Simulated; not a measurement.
## Stack of 2H-TiBr2 under Ga2S2, shifted by a third of the diagonal in a perpendicular field

Wanted: the out-of-plane response of the stack of 2H-TiBr2 under Ga2S2, shifted by a third of the diagonal. A positive field points along +c.

Program: an electronic-structure code. Level of theory: plane-wave DFT, PBE-D3(BJ), built-in PAW, in the first sound run; inputs show where later runs differ. Results are calculated unless marked as measured.

Report form: the programs' logs are mostly left out.

## 1. The structure

The cell holds 7 atoms: 2 Br, 1 Ti, 2 S and 2 Ga. Its edges and angles: a = 3.601 Å, b = 3.601 Å, c = 53.190 Å, α = 90.0°, β = 90.0°, γ = 120.0°. Regions: layer 1: 2H-TiBr2, 3 atoms (2 Br and 1 Ti); layer 2: Ga2S2, 4 atoms (2 S and 2 Ga). Vacuum lies along c.

## 2. Relaxing the slab

The starting cell is a guess, so the in-plane lattice and the atoms are relaxed first, with the slab cut off from its images along the normal.

File input.yaml:

```yaml
crystal:
  lattice:
    - [3.60108, 0.0, 0.0]
    - [-1.80054, 3.1186267611, 0.0]
    - [0.0, 0.0, 53.1903986432]
  atoms:
    - { symbol: Br, position: [0.3333333333, 0.6666666667, 0.395748115] }
    - { symbol: Ti, position: [0.0, 0.0, 0.4291342817] }
    - { symbol: Br, position: [0.3333333333, 0.6666666667, 0.4625204484] }
    - { symbol: S, position: [0.6666666667, 0.3333333333, 0.5208016435] }
    - { symbol: Ga, position: [0.3333333333, 0.6666666667, 0.539590294] }
    - { symbol: Ga, position: [0.3333333333, 0.6666666667, 0.5854632346] }
    - { symbol: S, position: [0.6666666667, 0.3333333333, 0.604251885] }
  periodic: [true, true, false]
kpoints:
  mp_grid: { grid: [12, 12, 1] }
hamiltonian:
  xc: pbe
  dispersion: d3bj
scf:
  occupations: { method: fermi_dirac, width: 0.05 }
  convergence: { dr2_threshold: 1.0e-09 }
relax:
  f_tol: 0.004
  max_steps: 90
  cell: {}
output:
  write_potential: true
  write_density: true
  volumetric_format: npy
```

Run with:

```sh
$ dft run input.yaml --threads 4 --pin off --max-ram 6144MiB --backend cpu --events-out ev --progress --plain --runs-dir out
```

It took 1.8 min on 4 threads of Arm Neoverse V2, shared host; peak memory 1.2 GiB.

Step by step:

```csv
step,energy less that of the first step (eV),largest force component (eV/Å),volume (Å³)
1,0.0000,1.0354,597.35
2,-0.2076,0.7294,584.31
3,-0.2338,0.4444,559.84
4,-0.2687,0.1273,570.73
5,-0.2740,0.0423,571.61
6,-0.2745,0.0106,570.27
7,-0.2745,0.0040,570.16
8,-0.2745,0.0008,570.10
9*,-0.2734,0.0008,570.10
```

Relaxation steps marked * repeat the geometry before them on a plane-wave basis chosen anew for their cell, so energy and pressure can jump there.

The run keeps the 6 symmetry operations that it works with, so distortions that break them were not tested.

```csv
cell as run,before,after,change
a (Å),3.601,3.518,-2.3 %
b (Å),3.601,3.518,-2.3 %
```

The atoms that moved most (Å, along periodic axes as changes of fractional coordinates times the final cell, across vacuum about the mean position):

```csv
atom,dx,dy,dz,length
S7,0.000,0.000,0.162,0.162
Br3,0.000,0.000,-0.156,0.156
S4,0.000,0.000,-0.097,0.097
Br1,0.000,0.000,0.067,0.067
Ti2,0.000,0.000,-0.040,0.040
Ga6,0.000,0.000,0.034,0.034
Ga5,0.000,0.000,0.029,0.029
```

Numbers from this step:

```yaml
energy_at_zero_smearing: -17443.9925 eV
```

The lattice constant a goes from 3.601 to 3.518 Å.

## 3. Atoms held, field 0

A sawtooth potential applies the field, turning back in the middle of the vacuum. With the dipole correction the typed value is the field outside the slab. The induced dipole is small, so the SCF threshold is tight.

The cell differs from the one that the last finished run ended in (c 53.190 → 29.185 Å).

File input.yaml:

```yaml
crystal:
  lattice:
    - [3.5179882655, 0.0, 0.0]
    - [-1.7589941328, 3.0466672081, 0.0]
    - [0.0, 0.0, 29.1853984893]
  atoms:
    - { symbol: Br, position: [0.3333333333, 0.6666666667, 0.3083733807] }
    - { symbol: Ti, position: [0.0, 0.0, 0.3655410661] }
    - { symbol: Br, position: [0.3333333333, 0.6666666667, 0.4224199428] }
    - { symbol: S, position: [0.6666666667, 0.3333333333, 0.5306689233] }
    - { symbol: Ga, position: [0.3333333333, 0.6666666667, 0.5692081052] }
    - { symbol: Ga, position: [0.3333333333, 0.6666666667, 0.6530057686] }
    - { symbol: S, position: [0.6666666667, 0.3333333333, 0.6916266193] }
kpoints:
  mp_grid: { grid: [18, 18, 1] }
  band_path:
    path: [[0, 0, 0], [0.5, 0, 0], [0.33333333, 0.33333333, 0], [0, 0, 0]]
    npoints: 16
hamiltonian:
  xc: pbe
  dispersion: d3bj
scf:
  occupations: { method: fermi_dirac, width: 0.05 }
  convergence: { dr2_threshold: 1.0e-10 }
efield:
  axis: 3
  dipole_correction: true
  ramp_position: 0.97
  ramp_width: 0.06
  amplitude: 0
output:
  dos: { projected: true, e_range: [-6, 5] }
  bader: true
  write_potential: true
  write_density: true
  volumetric_format: npy
  elf: true
```

The job ended after 32 s (4 threads; peak memory 0.92 GiB; 2.1 min of CPU time).

This step gave:

```yaml
energy_at_zero_smearing: -17443.9942 eV
dipole_along_the_normal: -0.006872 e·Å
gap_along_the_path: 0.3877 eV
smallest_direct_gap_along_the_path: 0.4072 eV
step_between_the_vacuum_levels: 0.1160 eV
ionisation_energy_upper_face: 4.078 eV
electron_affinity_upper_face: 3.690 eV
ionisation_energy_lower_face: 3.962 eV
gap_the_smaller_of_path_and_mesh: 0.3877 eV
```

Running mean over a fixed 2.8 Å (it still follows the layers) of the planar mean; the ramp of the sawtooth is left out. Electron's electrostatic potential energy less the Fermi level against z:

z (Å), electron's electrostatic potential energy less the Fermi level (eV) and a bar from the least value:
```
      3.5       3.79 ##############################
      4.0       3.79 ##############################
      4.5       3.79 ##############################
      5.0       3.78 ##############################
      5.5       3.78 ##############################
      6.0       3.75 ##############################
      6.5       3.62 #############################
      7.0       2.95 ############################
      7.5       0.66 ######################
      8.0      -2.19 ###############
      8.5      -4.05 ###########
      9.0      -5.85 #######
      9.5      -7.85 ##
     10.0      -8.43 
     10.5      -7.44 ###
     11.0      -7.76 ##
     11.5      -8.57 
     12.0      -7.27 ###
     12.5      -5.24 ########
     13.0      -3.70 ############
     13.5      -2.04 ################
     14.0      -0.88 ##################
     14.5      -1.51 #################
     15.0      -3.44 ############
     15.5      -5.29 ########
     16.0      -6.50 #####
     16.5      -6.15 ######
     17.0      -4.94 #########
     17.5      -4.13 ###########
     18.0      -4.02 ###########
     18.5      -4.58 ##########
     19.0      -5.71 #######
     19.5      -6.55 #####
     20.0      -5.78 #######
     20.5      -3.99 ###########
     21.0      -1.81 ################
     21.5       0.61 ######################
     22.0       2.63 ###########################
     22.5       3.62 #############################
     23.0       3.84 ##############################
     23.5       3.89 ##############################
     24.0       3.90 ##############################
     24.5       3.90 ##############################
     25.0       3.90 ##############################
     25.5       3.90 ##############################
```

The density of states has structure finer than the step of the table below, so its rows give means over 0.25 eV, whole bins alone (the curve runs from -6 to 2.08 eV). Peaks (eV: height): -3.960: 31.3, -2.440: 15.8, 0.750: 17.6, 0.810: 15.0, 0.860: 12.8, 0.950: 18.7, 1.420: 13.7.

The density of states by energy, zero at the Fermi level of the run, which the smearing sets inside the gap; means over each step:

```csv
energy (eV),density of states (states/eV a cell)
-5.75,7.58
-5.50,4.30
-5.25,3.29
-5.00,4.30
-4.75,7.29
-4.50,6.81
-4.25,9.00
-4.00,12.7
-3.75,5.36
-3.50,4.12
-3.25,2.54
-3.00,1.70
-2.75,1.11
-2.50,3.09
-2.25,0
-2.00,0
-1.75,0
-1.50,0
-1.25,0
-1.00,0.765
-0.75,3.56
-0.50,2.65
-0.25,1.11
0.00,0
0.25,1.05
0.50,2.69
0.75,8.80
1.00,10.5
1.25,9.51
1.50,9.60
1.75,5.48
```

Projected DOS per atom over height of the atomic layer and energy from the Fermi level. Layers: Br Ti Br S Ga Ga S from below.

Values in states/eV, 22 rows by 7 columns, each cell a mean:
```
0.18 1.28 0.20 0.18 0.31 0.35 0.19
0.55 4.59 0.56 0.53 0.81 0.78 0.51
0.36 6.32 0.37 0.37 0.61 0.65 0.38
0.47 5.81 0.42 0.38 0.62 0.61 0.39
0.00 0.05 0.00 0.43 0.63 0.59 0.42
0.00 0.00 0.00 0.03 0.04 0.04 0.03
0.04 1.20 0.04 0.00 0.00 0.00 0.00
0.09 3.06 0.09 0.00 0.00 0.00 0.00
0.02 0.57 0.02 0.00 0.00 0.00 0.00
0.00 0.00 0.00 0.00 0.00 0.00 0.00
0.00 0.00 0.00 0.00 0.00 0.00 0.00
0.00 0.00 0.00 0.00 0.00 0.00 0.00
0.01 0.02 0.02 0.66 0.25 0.24 0.64
0.00 0.00 0.00 0.41 0.21 0.21 0.46
0.13 0.04 0.11 0.78 0.33 0.33 0.80
0.81 0.24 0.70 0.88 0.49 0.49 0.93
3.13 0.67 3.23 1.47 0.33 0.25 1.31
1.86 0.53 1.79 1.51 0.33 0.38 1.78
1.35 0.37 1.25 1.46 0.40 0.44 1.54
0.91 0.20 0.82 0.72 0.28 0.28 0.68
0.92 0.21 0.83 0.62 0.34 0.37 0.69
1.81 0.46 1.70 0.98 0.53 0.53 0.98
```
Columns: height of the atomic layer (Å) from 9 to 20.2 (not evenly spaced); rows upwards: energy from the Fermi level (eV) from -5.96 to 2.05.

Electronic bands along the path, in eV, zero at the Fermi level of the run, which the smearing sets inside the gap:

```csv
point,band 29,band 30,band 31,band 32,band 33,band 34,band 35,band 36
Γ,-2.90,-2.90,-2.51,-0.27,0.67,0.81,0.81,0.90
halfway,-3.75,-3.60,-2.53,-0.66,0.81,0.88,0.96,1.11
M,-3.99,-3.96,-3.66,-0.95,0.21,0.49,1.17,1.25
halfway,-4.19,-3.97,-3.62,-0.57,0.55,0.96,1.14,1.40
K,-4.13,-4.00,-3.71,-0.18,0.23,0.71,1.41,1.43
halfway,-4.16,-3.86,-2.58,-0.64,0.74,1.04,1.06,1.48
Γ,-2.90,-2.90,-2.51,-0.27,0.67,0.81,0.81,0.90
```

Electrostatic potential energy in the ca plane at fractional y = 0.667, with atoms of Br and Ga within 0.2 Å of it. With pseudopotentials it is smooth inside the atoms' cores, unlike the true potential.

Values in eV, 5 rows by 16 columns, each cell a mean:
```
  6   6   6   6   6   6   5   3  -3  -2   3   5   5  -1   0   3
  6   6   6   6   6   6   3  -1  -1  -1  -1   3   5   1  -2   0
  6   6   6   6   6   5 -17 -49  -2  -4 -51 -14   5   2 -18 -14
  6   6   6   6   6   5 -26 -62  -4  -7 -63 -22   5   1 -20 -17
  6   6   6   6   6   6  -1 -15   0   0 -15   0   5   2  -8  -5
```
Columns run along c (16.0 Å, from fractional 0.06 to 0.61 of the cell; values clipped at the 3rd and 97th percentile), rows up along a (3.5 Å). Atoms in or near the plane, at fractional coordinates: Br at (0.31, 0.33), Br at (0.42, 0.33), Ga at (0.57, 0.33).

Valence density in the ca plane at fractional y = 0.667, with atoms of Br and Ga within 0.2 Å of it. It is the smooth field of the valence electrons, not physical close to the nuclei.

Ten steps, logarithmic in the rise over the least value, from '0' (0 e/Å³) to '9' (35 e/Å³), each cell a mean:
```
00000011100000000001111100000001111100000000
00000011100000000001111000000001111100000000
00111001001110000001111100000001111000000000
11222100012222100000111111001111110000000000
12323210112323210000013553111465210000000000
23112210123112210000015995212798310000000000
23223210123223210000014884212587310000000000
12332110012332100000012332111232110000000000
01111100011111000000111110000011111000000000
```
Columns run along c (16.0 Å, from fractional 0.28 to 0.82 of the cell), rows up along a (3.5 Å). Atoms in or near the plane, at fractional coordinates: Br at (0.31, 0.33), Br at (0.42, 0.33), Ga at (0.57, 0.33), Ga at (0.65, 0.33).

ELF in the ca plane at fractional y = 0.667, with atoms of Br and Ga within 0.2 Å of it. It is the smooth field of the valence electrons, not physical close to the nuclei.

Values, 5 rows by 16 columns, each cell a mean:
```
0.14 0.18 0.14 0.11 0.20 0.06 0.40 0.74 0.47 0.11 0.12 0.53 0.74 0.52 0.08 0.00
0.54 0.56 0.15 0.31 0.62 0.28 0.25 0.63 0.38 0.28 0.27 0.43 0.63 0.35 0.04 0.00
0.75 0.61 0.34 0.64 0.52 0.72 0.06 0.22 0.14 0.41 0.34 0.16 0.21 0.04 0.00 0.00
0.64 0.42 0.37 0.63 0.24 0.78 0.05 0.16 0.11 0.38 0.30 0.13 0.14 0.02 0.00 0.00
0.77 0.76 0.22 0.49 0.80 0.50 0.14 0.46 0.29 0.39 0.35 0.31 0.46 0.19 0.02 0.00
```
Columns run along c (16.0 Å, from fractional 0.28 to 0.82 of the cell), rows up along a (3.5 Å). Atoms in or near the plane, at fractional coordinates: Br at (0.31, 0.33), Br at (0.42, 0.33), Ga at (0.57, 0.33), Ga at (0.65, 0.33).

The gap is 0.39 eV, with the valence edge 4.08 eV and the conduction edge 3.69 eV under the upper vacuum level.

## 4. Single point, field 0.1 V/Å

Edit input.yaml of step 3 so:

```diff
@@ -29,6 +29,4 @@
   ramp_width: 0.06
-  amplitude: 0
+  amplitude: 0.1
 output:
-  dos: { projected: true, e_range: [-6, 5] }
-  bader: true
   write_potential: true
@@ -36,2 +34 @@
   volumetric_format: npy
-  elf: true
```

Wall time 22 s (4 threads); peak memory 0.91 GiB; 86 s of CPU time.

The dipole is 0.0628 e·Å, 0.0697 e·Å from its value without field, and the gap 0.504 eV.

## 5. Atoms held, field -0.1 V/Å

Edit input.yaml of step 4 so:

```diff
@@ -29,3 +29,3 @@
   ramp_width: 0.06
-  amplitude: 0.1
+  amplitude: -0.1
 output:
```

Elapsed: 22 s, on 4 threads; peak memory 0.89 GiB; 88 s of CPU time.

The dipole is -0.0780 e·Å, -0.0712 e·Å from its value without field, and the gap 0.294 eV.

## 6. Single point, field 0.2 V/Å

Edit input.yaml of step 5 so:

```diff
@@ -29,3 +29,3 @@
   ramp_width: 0.06
-  amplitude: -0.1
+  amplitude: 0.2
 output:
```

It took 22 s on 4 threads; peak memory 0.9 GiB; 87 s of CPU time.

The dipole is 0.132 e·Å, 0.138 e·Å from its value without field, and the gap 0.633 eV.

## 7. Single point, field -0.2 V/Å

Edit input.yaml of step 6 so:

```diff
@@ -29,3 +29,3 @@
   ramp_width: 0.06
-  amplitude: 0.2
+  amplitude: -0.2
 output:
```

The job ended after 21 s (4 threads; peak memory 0.9 GiB; 83 s of CPU time).

The dipole is -0.151 e·Å, -0.144 e·Å from its value without field, and the gap 0.225 eV.

## 8. Atoms held, field 0.35 V/Å

Edit input.yaml of step 7 so:

```diff
@@ -29,4 +29,6 @@
   ramp_width: 0.06
-  amplitude: -0.2
+  amplitude: 0.35
 output:
+  dos: { projected: true, e_range: [-6, 5] }
+  bader: true
   write_potential: true
@@ -34 +36,2 @@
   volumetric_format: npy
+  elf: true
```

Elapsed: 35 s, on 4 threads; peak memory 0.91 GiB; 2.3 min of CPU time.

The dipole is 0.234 e·Å, 0.241 e·Å from its value without field, and the gap 0.834 eV.

## 9. Response, atoms held

This step: plane-wave DFT, PBE-D3(BJ), built-in PAW; response to a field along the normal, atoms held.

The dipoles give the slope, and the difference of two potentials shows where the field is screened.

Numbers from this step:

```
equivalent conductor thickness p/(ε₀AE) : 11.89 Å
distance between the outer atoms        : 11.19 Å
```

The dipole of the cell by applied field:

```csv
applied field (V/Å),dipole of the cell (e·Å)
-0.200,-0.151
-0.100,-0.0780
0.000,-0.00687
0.100,0.0628
0.200,0.132
0.350,0.234
```

Local field over the applied field, running mean. From the potentials at -0.1 and 0.1 V/Å; running mean over 2.5 Å. The local field over applied field by z:

```csv
z (Å),local field over applied field
4.5,0.999
5.0,0.997
5.5,0.990
6.0,0.972
6.5,0.924
7.0,0.824
7.5,0.673
8.0,0.499
8.5,0.327
9.0,0.198
9.5,0.130
10.0,0.106
10.5,0.0972
11.0,0.0943
11.5,0.0889
12.0,0.0982
12.5,0.148
13.0,0.220
13.5,0.276
14.0,0.287
14.5,0.255
15.0,0.186
15.5,0.114
16.0,0.0742
16.5,0.0631
17.0,0.0711
17.5,0.0967
18.0,0.106
18.5,0.0891
19.0,0.0828
19.5,0.0965
20.0,0.144
20.5,0.260
21.0,0.428
21.5,0.607
22.0,0.773
22.5,0.896
23.0,0.959
23.5,0.986
24.0,0.995
24.5,0.998
25.0,1.000
```

Electrons, planar mean, per unit field. Table of induced electron density by z:

```csv
z (Å),induced electron density (e/Å³ per V/Å)
4.5,5.1e-6
5.0,1.5e-5
5.5,4.3e-5
6.0,1.3e-4
6.5,3.6e-4
7.0,9.7e-4
7.5,0.00230
8.0,0.00358
8.5,0.00200
9.0,0.00111
9.5,-8.7e-5
10.0,-0.00121
10.5,4.9e-4
11.0,3.5e-4
11.5,8.5e-4
12.0,-3.8e-4
12.5,-8.2e-4
13.0,-0.00177
13.5,-0.00155
14.0,3.2e-4
14.5,0.00196
15.0,0.00163
15.5,5.9e-4
16.0,-7.5e-6
16.5,-8.5e-4
17.0,-1.7e-4
17.5,5.9e-4
18.0,-5.8e-4
18.5,-5.0e-4
19.0,0.00129
19.5,3.6e-4
20.0,-8.6e-4
20.5,-0.00149
21.0,-0.00354
21.5,-0.00286
22.0,-0.00135
22.5,-5.3e-4
23.0,-1.9e-4
23.5,-6.3e-5
24.0,-2.0e-5
24.5,-6.3e-6
25.0,-1.9e-6
```

The smaller of the gaps on the path and on the k-mesh, counted as 0 under 0.03 eV. The gap by applied field:

```csv
applied field (V/Å),gap (eV)
-0.200,0.225
-0.100,0.294
0.000,0.388
0.100,0.504
0.200,0.633
0.350,0.834
```

By hand: between -0.1 and 0.1 V/Å the dipole changes by 0.1408 e·Å, a slope of 0.7040 e·Å²/V. A perfect conductor of thickness t has p = ε₀AEt, so t = 180.95 × 0.7040 / 10.718 = 11.89 Å (e/ε₀ = 180.95 V·Å, A in Å²).

The induced dipole is that of a conductor 11.89 Å thick.

## 10. With spin-orbit coupling, k-mesh 12×12×1

This step: plane-wave DFT, PBE, fully relativistic PAW with spin-orbit coupling.

Heavy atoms split their bands by spin-orbit coupling, so this run uses fully relativistic files and two-component states.

Edit input.yaml of step 8 so:

```diff
@@ -14,12 +14,13 @@
 kpoints:
-  mp_grid: { grid: [18, 18, 1] }
-  band_path:
-    path: [[0, 0, 0], [0.5, 0, 0], [0.33333333, 0.33333333, 0], [0, 0, 0]]
-    npoints: 16
+  mp_grid: { grid: [12, 12, 1] }
+  band_path: { path: [[0, 0, 0], [0.12, 0, 0]], npoints: 24 }
 hamiltonian:
   xc: pbe
-  dispersion: d3bj
+  pseudopotentials: { kind: paw_fr }
+magnetization:
+  noncollinear: true
+  spin_orbit: true
 scf:
   occupations: { method: fermi_dirac, width: 0.05 }
-  convergence: { dr2_threshold: 1.0e-10 }
+  convergence: { dr2_threshold: 1.0e-09 }
 efield:
@@ -29,6 +30,4 @@
   ramp_width: 0.06
-  amplitude: 0.35
+  amplitude: 0
 output:
-  dos: { projected: true, e_range: [-6, 5] }
-  bader: true
   write_potential: true
@@ -36,2 +35 @@
   volumetric_format: npy
-  elf: true
```

Wall time 87 s (4 threads); peak memory 2.5 GiB.

This step gave:

| Quantity | Value |
| --- | --- |
| energy at zero smearing | -17443.0389 eV |
| dipole along the normal | -0.007277 e·Å |
| gap along the path | 0.9399 eV |
| smallest direct gap along the path | 0.9399 eV |
| step between the vacuum levels | 0.1228 eV |
| gap, the smaller of path and mesh | 0.3616 eV |

The electronic bands at the labelled points (eV, zero at the Fermi level of the run, which the smearing sets inside the gap):

```csv
point,band 61,band 62,band 63,band 64,band 65,band 66,band 67,band 68
Γ,-2.50,-2.50,-0.26,-0.26,0.68,0.68,0.78,0.78
halfway,-2.47,-2.47,-0.28,-0.28,0.74,0.75,0.81,0.81
end,-2.44,-2.44,-0.35,-0.34,0.74,0.74,0.81,0.81
```

The gap is 0.36 eV. The band edges sampled here don't span that gap, so no ionisation energy or affinity is read off.

## 11. Spin splitting near the zone centre, field 0

This step: plane-wave DFT, PBE, fully relativistic PAW with spin-orbit coupling; spin splitting near the zone centre.

Levels that meet at the zone centre are followed outwards; a split that grows in proportion to k gives the Rashba parameter as ΔE/2k.

This step gave:

```
largest split over 2k that stays linear in k : 0.1083 eV Å
```

(Part 1 of 2 ends here.)

[Logs are printed without paths, hosts, clocks, repeated set-up lines and the standing remarks that a program may print on its own settings, such as how far it seeks lower states.]

[Hosts, paths, dates, database ids (printed as entryN), source tags and the programs' standing remarks are cut or masked in the printed files.]

[Maps of the electrostatic potential energy from the program leave out the sawtooth potential of an applied field or a dipole correction, so their vacuum need not be flat; planar profiles and work functions include it.]
